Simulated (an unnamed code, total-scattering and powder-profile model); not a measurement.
## MgBe3S4: what the settings do to G(r)

Space group Pm (no. 6), a = 5.8866 Å, b = 3.5600 Å, c = 6.2980 Å, β = 90.04°.

```
site  atom       x    y       z
  1a     S  0.6365    0  0.6957
  1b     S  0.6432  1/2  0.1352
  1b     S  0.1336  1/2  0.8363
  1a     S  0.0871    0  0.3400
  1a    Mg  0.4970    0  0.3395
  1a    Be  0.9994    0  0.6784
  1b    Be  0.9957  1/2  0.1622
  1b    Be  0.5035  1/2  0.8357
```

A made-up structure: cell and coordinates come from a PBE relaxation of a made-up starting structure.

Simulated PDF in the usual small-box form: Gaussian pair peaks weighted by bi bj/⟨b⟩² (atomic numbers for X-rays), the baseline −4πρ₀r, resolution damping and a Fourier cut at Qmax. Base settings: neutron weights, Uiso S 0.0118, Mg 0.0111, Be 0.0165 Å², Qmax 25 Å⁻¹, Qdamp 0.01 Å⁻¹, Qbroad 0.01 Å⁻¹, δ₂ 2 Å², r up to 15.0 Å.

Maxima of clear prominence from the shortest distance on (24 at most), r in Å (G in Å⁻²): 2.16 (2.2), 3.59 (6.7), 4.19 (0.3), 5.11 (1.1), 6.25 (3.2), 6.93 (1.6), 8.04 (-0.2), 8.68 (0.3), 9.46 (3.0), 10.32 (-0.2), 11.25 (3.0), 12.36 (1.8), 13.74 (1.1), 14.34 (0.4).

Change: Uiso to S 0.0236, Mg 0.0222, Be 0.033.

Maxima: 2.17 (1.3), 3.60 (4.3), 5.17 (0.3), 6.27 (1.7), 6.97 (1.0), 9.44 (2.2), 11.27 (1.9), 12.42 (1.1), 13.68 (0.6). Against the base, the maximum nearest 2.16 Å goes from 2.2 to 1.3 Å⁻² (shells may merge or split there), the r.m.s. of G beyond 10.5 Å goes from 1.27 to 0.84 and the largest change of G is -2.3 Å⁻², at 3.6 Å. Widths go as √(Ui + Uj), so peaks sink and close shells merge.

Change: Uiso to S 0.0472, Mg 0.0444, Be 0.066.

Maxima: 2.16 (0.5), 3.63 (2.7), 5.25 (-0.3), 6.40 (1.0), 9.40 (1.4), 11.27 (0.9), 12.48 (0.5), 13.66 (0.3). Against the base, the maximum nearest 2.16 Å goes from 2.2 to 0.5 Å⁻² (shells may merge or split there), the r.m.s. of G beyond 10.5 Å goes from 1.27 to 0.43 and the largest change of G is -4.0 Å⁻², at 3.6 Å. Widths go as √(Ui + Uj), so peaks sink and close shells merge.

Measured cost of a run of the study that this comes from (unnamed code, cell relaxation, PBE, MgBe3S4, 8 atoms, k-mesh 5×7×4, cutoff 420 eV): 7.1 s on 4 threads of AMD EPYC 9B45 (Zen 5), shared host.

[Logs are printed without paths, hosts, clocks, repeated set-up lines and the standing remarks that a program may print on its own settings, such as how far it seeks lower states.]

[A formula made up here can match a known compound.]
